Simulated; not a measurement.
**Ca(111) with 4 thermally displaced layers, 2x2: scattering by thermal displacements**

Wanted: the phonon-limited resistivity of Ca at 500 K by the Landauer route. The measured value for the pure metal at this temperature is 6 µΩ cm (CRC Handbook of Chemistry and Physics, 84th ed., 2003, Electrical Resistivity of Pure Metals).

Calculated with an electronic-structure code; plane-wave DFT, PBE, PAW files; ballistic transport by layer matching (Landauer), zero bias; PAW set soft_1.

**1. Set-up**

The cell holds 40 atoms: 40 Ca. Its edges and angles: a = 7.903 Å, b = 7.903 Å, c = 32.345 Å, α = 93.5°, β = 86.5°, γ = 120.0°. It derives from Ca. Regions: lead, 24 atoms (24 Ca); scattering region, 16 atoms (16 Ca). The structure is stacked along c, and the current runs across the ab planes.

**2. With 4 displaced layers**

Each atom of 4 layers is moved at random, by amounts drawn from a normal law 0.1858 Å wide in each direction from the Debye model (230 K) at 500 K. The layers about the cell's end stay perfect and serve as the lead. Disorder leaves little or no symmetry, which makes such runs dear. Energies from -0.05 to 0.05 eV in steps of 0.05 eV are too few for the program's thermal sum, so it prints no conductance; for a metal the transmission near the Fermi level serves, at a fraction of the cost.

Contents of input.yaml:

```yaml
crystal:
  lattice:
    - [7.903191072, 0.0, 0.0]
    - [-3.951595536, 6.8443642393, 0.0]
    - [1.975797768, -1.1407273732, 32.2646424434]
  atoms:
    - { symbol: Ca, position: [0.9916666667, 0.0083333333, 0.05] }
    - { symbol: Ca, position: [0.9916666667, 0.5083333333, 0.05] }
    - { symbol: Ca, position: [0.4916666667, 0.0083333333, 0.05] }
    - { symbol: Ca, position: [0.4916666667, 0.5083333333, 0.05] }
    - { symbol: Ca, position: [0.1416666667, 0.3583333333, 0.15] }
    - { symbol: Ca, position: [0.1416666667, 0.8583333333, 0.15] }
    - { symbol: Ca, position: [0.6416666667, 0.3583333333, 0.15] }
    - { symbol: Ca, position: [0.6416666667, 0.8583333333, 0.15] }
    - { symbol: Ca, position: [0.2916666667, 0.2083333333, 0.25] }
    - { symbol: Ca, position: [0.2916666667, 0.7083333333, 0.25] }
    - { symbol: Ca, position: [0.7916666667, 0.2083333333, 0.25] }
    - { symbol: Ca, position: [0.7916666667, 0.7083333333, 0.25] }
    - { symbol: Ca, position: [0.9422147718, 0.0553618293, 0.3536879403] }
    - { symbol: Ca, position: [0.9365150328, 0.5441389289, 0.3520822827] }
    - { symbol: Ca, position: [0.4858532304, 0.0833676729, 0.3459474676] }
    - { symbol: Ca, position: [0.4034178982, 0.5414533895, 0.3502379799] }
    - { symbol: Ca, position: [0.0352326749, 0.4011981605, 0.4428252925] }
    - { symbol: Ca, position: [0.06736776, 0.893255131, 0.4481785527] }
    - { symbol: Ca, position: [0.6156174177, 0.4365103702, 0.4492598198] }
    - { symbol: Ca, position: [0.614425244, 0.8906131146, 0.4520242072] }
    - { symbol: Ca, position: [0.2648963402, 0.2601718349, 0.5457184824] }
    - { symbol: Ca, position: [0.213573333, 0.7461190983, 0.5512680165] }
    - { symbol: Ca, position: [0.7152447928, 0.2525021676, 0.5490830863] }
    - { symbol: Ca, position: [0.7569541501, 0.7645016134, 0.5520464506] }
    - { symbol: Ca, position: [0.8737838468, 0.1055672343, 0.6545146041] }
    - { symbol: Ca, position: [0.9082338276, 0.5756073537, 0.6587180872] }
    - { symbol: Ca, position: [0.4336584408, 0.1297968775, 0.6515228952] }
    - { symbol: Ca, position: [0.4021950844, 0.6497946193, 0.661288351] }
    - { symbol: Ca, position: [0.0416666667, 0.4583333333, 0.75] }
    - { symbol: Ca, position: [0.0416666667, 0.9583333333, 0.75] }
    - { symbol: Ca, position: [0.5416666667, 0.4583333333, 0.75] }
    - { symbol: Ca, position: [0.5416666667, 0.9583333333, 0.75] }
    - { symbol: Ca, position: [0.1916666667, 0.3083333333, 0.85] }
    - { symbol: Ca, position: [0.1916666667, 0.8083333333, 0.85] }
    - { symbol: Ca, position: [0.6916666667, 0.3083333333, 0.85] }
    - { symbol: Ca, position: [0.6916666667, 0.8083333333, 0.85] }
    - { symbol: Ca, position: [0.8416666667, 0.1583333333, 0.95] }
    - { symbol: Ca, position: [0.8416666667, 0.6583333333, 0.95] }
    - { symbol: Ca, position: [0.3416666667, 0.1583333333, 0.95] }
    - { symbol: Ca, position: [0.3416666667, 0.6583333333, 0.95] }
kpoints:
  mp_grid: { grid: [3, 3, 1] }
hamiltonian:
  xc: pbe
  pseudopotentials: { kind: paw, paw: { folder: soft_1 } }
scf:
  occupations: { method: fermi_dirac, width: 0.1 }
output:
  transmission: { leads: [[0, 4]], kmesh: [6, 6], e_range: [-0.05, 0.05], de: 0.05 }
  write_potential: true
  write_density: true
  volumetric_format: npy
  elf: true
```

Run with:

```bash
> dft run input.yaml --threads 4 --pin off --max-ram 15360MiB --backend cpu --events-out ev --progress --plain --runs-dir out
```

Numbers of over 12 decimals in the logs are rounded to 6 here.

What it wrote:

```text
Engine: dft, aarch64-unknown-linux-gnu
Pseudopotentials: kind: paw
Pseudopotential: Ca, paw, valence charge 10, recommended cutoff 420 eV (normal), soft_1/Ca.paw
Functional definition: PBE
  parameter kappa = 0.804
  parameter beta = 0.066725
  exchange = pbe_x(kappa = kappa, mu = beta*pi^2/3)
  correlation = pbe_c(beta = beta)
Crystal: 40 atoms, lattice volume = 1745.269 Å³
Basis set: ecut = 420 eV, 34081 PW (Γ)
Bands: 240, of which v1, the nominal top of the filled ones, is band 200 counted from 1 (199 counted from 0)
Symmetry: 1 space group operations
Space group: P1 (ITA 1), of the structure as read, at distance tolerance 1.2e-4 Å
k-points: 5 of 9 (time reversal used)
Non-local potential: Ca, projectors of the file, l = 0: 3, l = 1: 2, l = 2: 2
PAW form: soft (Blöchl's): semilocal exchange-correlation on the pseudo side does not see the compensation charge
PAW one-centre angular grid: Ca, 110 points (default); XC on 64 Gauss nodes
Initial density: superposition of atomic densities (chi_scale 0.1, normalization cell)
Initial wavefunctions: pseudopotential atomic-orbital guess
Functional: x = pbe(κ = 0.804, μ = 0.219515), c = pbe(β = 0.066725)
SCF iter   1: F=—  HF=-72674.058785 eV  |F-HF|=—  |Δ(HF+E_count)|=         —  Δρ=8.81e-3  dr2=8.32e0  ethr=3.10e-3  ⟨swp⟩=13.6  Hψ=6289  notcnv=0
preconditioner: auto → Kerker (q_TF=auto, 2.134 Å⁻¹)  [metal: Δε(μ)=0.012 eV  Ē_g=1.919 eV  σ=0.100 eV  W_gap=0.03  n_scr=292 (ndim 8)  ℏωp=8.0 eV  f_vac=0.000  D(μ)=58.36/eV (n_scr^D=432)]
SCF iter   2: F=—  HF=-72673.680431 eV  |F-HF|=—  |Δ(HF+E_count)|=   3.78e-1  Δρ=5.31e-3  dr2=2.21e0  ethr=2.08e-3  ⟨swp⟩=2.2  Hψ=1397  notcnv=0
SCF iter   3: F=—  HF=-72673.590733 eV  |F-HF|=—  |Δ(HF+E_count)|=   8.97e-2  Δρ=1.99e-3  dr2=2.51e-1  ethr=5.52e-4  ⟨swp⟩=2.4  Hψ=1389  notcnv=0
SCF iter   4: F=—  HF=-72673.592718 eV  |F-HF|=—  |Δ(HF+E_count)|=   1.99e-3  Δρ=5.76e-4  dr2=1.48e-2  ethr=6.28e-5  ⟨swp⟩=2.2  Hψ=1473  notcnv=0
SCF iter   5: F=—  HF=-72673.592494 eV  |F-HF|=—  |Δ(HF+E_count)|=   2.24e-4  Δρ=1.65e-4  dr2=2.94e-3  ethr=3.69e-6  ⟨swp⟩=2.6  Hψ=1632  notcnv=0
SCF iter   6: F=—  HF=-72673.592375 eV  |F-HF|=—  |Δ(HF+E_count)|=   1.18e-4  Δρ=4.03e-5  dr2=7.18e-5  ethr=7.36e-7  ⟨swp⟩=2.0  Hψ=1394  notcnv=0
SCF iter   7: F=—  HF=-72673.594028 eV  |F-HF|=—  |Δ(HF+E_count)|=   1.65e-3  Δρ=1.05e-5  dr2=1.29e-5  ethr=1.80e-8  ⟨swp⟩=4.0  Hψ=2338  notcnv=0
SCF iter   8: F=—  HF=-72673.594028 eV  |F-HF|=—  |Δ(HF+E_count)|=   1.05e-7  Δρ=3.24e-6  dr2=7.28e-7  ethr=3.24e-9  ⟨swp⟩=2.0  Hψ=1383  notcnv=0
SCF iter   9: F=—  HF=-72673.594028 eV  |F-HF|=—  |Δ(HF+E_count)|=   3.95e-8  Δρ=1.09e-6  dr2=2.91e-7  ethr=2.50e-11  ⟨swp⟩=9.8  Hψ=3655  notcnv=0
SCF iter  10: F=-72673.594028 eV  HF=-72673.594028 eV  |F-HF|=1.09e-8  |Δ(HF+E_count)|=   2.02e-9  Δρ=4.69e-7  dr2=1.76e-8  ethr=2.50e-11  ⟨swp⟩=1.0  Hψ=2619  notcnv=0
SCF 1 converged in 10 iterations: F = -72673.594028 eV  dr2 = 1.76e-8
  greatest PAW one-centre occupation: 0.996 electrons in one spin orbital (limit 2), on the Ca atom at site 16 (counted from 0), in its partial waves of l = 0
transmission: 93 of 900 steps passed
transmission: 183 of 900 steps passed
[...]
transmission: 900 of 900 steps passed
SCF converged after 10 iterations
Free energy (F): -72673.594028 eV
Harris-Foulkes:  -72673.594028 eV  (|F-HF|=1.09e-8)
Internal energy: -72671.723214 eV  (E = F + TS)
E sigma→0 (E₀):  -72672.658621 eV
Entropy (-TS):   -1.870814 eV (-46.770 meV/atom)
Fermi energy:    4.739149 eV
--- Per-component energies (eV) ---
  E_band       = -7114.088481
  E_kinetic    = 10057.468690
  E_local      = -34719.345663  (includes V_loc(G=0)·N_el)
  E_nonlocal   = 3609.814409
  E_hartree    = 11548.939299
  E_xc         = -5056.845684
  E_vxc        = -6272.041502  (∫ρ·V_xc dr)
  E_paw        = -34610.317236  (= ΣΔE_a)
  E_vpaw       = -2887.857822  (= ΣTr[D̂ρ^β])
  E_aug_tail   = -0.000210  (compensation charges beyond the density's cutoff)
  E_ewald      = -23501.436819
  E_smearing   = -1.870814  (= −TS)
  E_closure    = 0.000000  (closes the sum)
  Σ components = -72673.594028   (vs F -72673.594028, Δ=0.00e0)
--- Band table (eV; the first three rows and the last of 5) ---
  k-point 0: bands = [... 196 lower, 4.2760, 4.2819, 4.2885, 4.3046, 4.5322, 4.5562, 4.5730, 4.5785, ... 36 higher]
  k-point 1: bands = [... 196 lower, 4.6888, 4.7293, 4.7484, 4.7549, 4.7701, 4.7787, 4.7967, 4.8014, ... 36 higher]
  k-point 2: bands = [... 196 lower, 4.6936, 4.7305, 4.7470, 4.7610, 4.7706, 4.7815, 4.8087, 4.8234, ... 36 higher]
  k-point 4: bands = [... 196 lower, 4.7118, 4.7421, 4.7459, 4.7577, 4.7721, 4.7878, 4.7948, 4.8919, ... 36 higher]
--- Transmission ---
  basis      : 475 plane waves across, 45 finite elements along
  points     : 20, standing for a mesh of 6 x 6
  energies   : 3 from -0.050000 to 0.050000 eV about the Fermi level, 0.050000 eV apart; the leads are filled to 0.000000 eV, and channels, transmission and decay are at 0.000000 eV
  crystal 0  : Ca4, at the sites [0, 4], period 3.2265 Å, over 19.36 Å; its Hamiltonian steps by up to 1.7 meV
    offset         : up to 0.0000 Å between an atom of the period and one for which it stands
    channels       : 4.111111e0 a spin
    conductance    : none, the energies end too early or step too widely for 300 K: set another output.transmission.e_range or a lower de, or, where they end at an eighth of basis.ecutwfc, a higher one
    slowest decay  : 0.0057 /Å at (0.3333, 0.3333)
  junction   : crystal 0 to crystal 0, 3.23 to 32.26 Å
    transmission   : 3.126121e0 a spin
    conductance    : none, the energies end too early or step too widely for 300 K: set another output.transmission.e_range or a lower de, or, where they end at an eighth of basis.ecutwfc, a higher one
```

Elapsed: 24 min, on 4 threads of Arm Neoverse V1, shared host; peak memory 6.9 GiB; 82 min of CPU time.

The column dr2 measures how far the density is from self-consistency, as an energy; F and HF (Harris–Foulkes) agree once it is small.

This step gave:

```yaml
free_energy: -72673.5940 eV
energy_at_zero_smearing: -72672.6586 eV
fermi_energy: 4.739 eV
cell_area: 54.09 Å²
transmission_per_spin_nearest_the_fermi_level: 3.126
open_channels_per_spin_nearest_the_fermi_level: 4.111
step_of_the_lead_s_potential: 1.7 meV
```

Per spin. Transmission, zone mean against energy, zero at the Fermi level:

```csv
energy (eV),"transmission, zone mean"
-0.0500,3.70
0.0000,3.13
0.0500,2.94
```

Per spin. Table of open channels, zone mean, lead by energy, zero at the Fermi level:

```csv
energy (eV),"open channels, zone mean, lead"
-0.0500,4.44
0.0000,4.11
0.0500,3.94
```

Transmission over k1 and k2. At 0.0000 eV from the Fermi level.

Values, 6 rows by 6 columns:
```
3.47 3.01 3.59 2.84 3.34 0.00
3.36 3.62 2.94 2.95 3.59 3.38
3.82 3.08 3.17 3.64 3.17 3.08
3.36 3.38 3.59 2.95 2.94 3.62
3.47 0.00 3.34 2.84 3.59 3.01
3.81 3.16 3.24 3.79 3.24 3.16
```
Columns: k1 (b1) from -0.5 to 0.333; rows upwards: k2 (b2) from -0.5 to 0.333.

Open channels over k1 and k2. At 0.0000 eV from the Fermi level.

Ten even steps from '_' (0.00) to '@' (5.00):
```
@@%%%%%%@@__
@@%%%%%%%%@@
%%%%%%%%%%%%
@@@@%%%%%%%%
@@__@@%%%%%%
%%@@@@%%@@@@
```
Columns: k1 (b1) from -0.5 to 0.333; rows upwards: k2 (b2) from -0.5 to 0.333.

Valence density in the ca plane at fractional y = 0.130, with atoms of Ca within 0.2 Å of it. It is the smooth field of the valence electrons, not physical close to the nuclei.

Ten steps, logarithmic in the rise over the least value, from '0' (0.0 e/Å³) to '9' (6.2 e/Å³), each cell a mean:
```
00000014788621000000000000000000025776310000
10000013576420000000000000000000147998510000
32100001243210000000000000000000147998510000
65310000111100000000000000000000026887410000
87410000000000000000000001110000013454210000
87420000000000000000000013432000001111100000
65310001111000000000000024553100000011000001
32100012432100000000000014553100000111000011
00000125775200000000000012332100011221100001
00000147997410000000000001111000125653100000
00000147997410000000000000000000147986310000
00000025776300000000000000000000158998410000
21000012443100000000000000000000148997410000
54200000110000000000000001100000025775200000
76410000000000000000000012211000002332000000
87520000000000000000000023431000000000000000
76410000000000000000000024542000000000000001
44200000000000000000000013432000000000000001
11000001222100000000000011211000000000000001
00000002565310000000000000000000000000000001
00000014787520000000000000000000002332100000
```
Columns run along c (16.0 Å, from fractional 0.25 to 0.75 of the cell), rows up along a (7.9 Å). Atoms in or near the plane, at fractional coordinates: Ca at (0.65, 0.87), Ca at (0.65, 0.43).

Electrostatic potential energy in the ca plane at fractional y = 0.130, with atoms of Ca within 0.2 Å of it. With pseudopotentials it is smooth inside the atoms' cores, unlike the true potential.

Values in eV, 11 rows by 16 columns, each cell a mean:
```
  5   6  -2 -29  -4   6   6   8   8   7   7   5 -18 -26   3   6
 -7   5   4  -2   3   6   6   7   7   6   6   5 -21 -32   2   7
-27   3   6   5   7   7   5   6   5   0   3   6  -1  -6   5   6
-11   3   3   2   6   8   6   6   3 -10  -2   6   5   5   7   4
  4   5  -9 -23   2   7   7   7   5  -3   1   5   0   0   6   4
  6   5 -15 -35  -1   7   7   8   7   5   5   4 -23 -25   4   6
  1   5  -1  -9   3   7   7   8   7   6   6   4 -25 -29   3   7
-19   3   6   5   7   7   6   7   5   0   4   6  -3  -5   5   6
-23   3   7   6   7   7   5   6   3  -8   0   7   6   6   7   4
 -1   5   4   0   5   7   6   6   4  -2   2   7   6   6   7   3
  6   6  -1 -24  -2   6   7   7   7   5   6   6   1   0   6   5
```
Columns run along c (16.0 Å, from fractional 0.25 to 0.75 of the cell; values clipped at the 3rd and 97th percentile), rows up along a (7.9 Å). Atoms in or near the plane, at fractional coordinates: Ca at (0.65, 0.87), Ca at (0.65, 0.43).

ELF in the ca plane at fractional y = 0.130, with atoms of Ca within 0.2 Å of it. It is the smooth field of the valence electrons, not physical close to the nuclei.

Values, 11 rows by 16 columns, each cell a mean:
```
0.20 0.38 0.23 0.79 0.29 0.46 0.48 0.60 0.60 0.50 0.49 0.22 0.61 0.75 0.20 0.47
0.35 0.23 0.22 0.22 0.22 0.53 0.37 0.53 0.53 0.28 0.36 0.24 0.61 0.80 0.20 0.49
0.77 0.20 0.47 0.31 0.56 0.59 0.26 0.39 0.27 0.15 0.13 0.39 0.21 0.31 0.29 0.28
0.47 0.18 0.19 0.16 0.45 0.59 0.30 0.39 0.17 0.51 0.23 0.45 0.33 0.29 0.56 0.13
0.16 0.27 0.39 0.70 0.20 0.50 0.42 0.53 0.26 0.24 0.14 0.30 0.19 0.20 0.44 0.14
0.41 0.36 0.50 0.83 0.22 0.38 0.40 0.57 0.55 0.25 0.31 0.22 0.67 0.69 0.22 0.31
0.14 0.28 0.19 0.42 0.16 0.40 0.38 0.56 0.58 0.40 0.52 0.25 0.69 0.77 0.19 0.50
0.64 0.18 0.34 0.22 0.43 0.45 0.27 0.46 0.27 0.13 0.21 0.34 0.24 0.30 0.27 0.42
0.73 0.17 0.47 0.39 0.55 0.44 0.14 0.29 0.14 0.44 0.15 0.40 0.24 0.23 0.46 0.16
0.18 0.23 0.18 0.14 0.26 0.51 0.22 0.34 0.20 0.21 0.11 0.40 0.28 0.31 0.48 0.11
0.30 0.40 0.22 0.75 0.25 0.51 0.46 0.53 0.47 0.19 0.27 0.32 0.14 0.17 0.34 0.21
```
Columns run along c (16.0 Å, from fractional 0.25 to 0.75 of the cell), rows up along a (7.9 Å). Atoms in or near the plane, at fractional coordinates: Ca at (0.65, 0.87), Ca at (0.65, 0.43).

Over the solved energies the transmission per spin lies between 2.94 and 3.70, out of 4.17 channels of the lead on average (up to 4.44).

(Part 1 of 2 ends here.)

[Logs are printed without paths, hosts, clocks, repeated set-up lines and the standing remarks that a program may print on its own settings, such as how far it seeks lower states.]

[Hosts, paths, dates, database ids (printed as entryN), source tags and the programs' standing remarks are cut or masked in the printed files.]
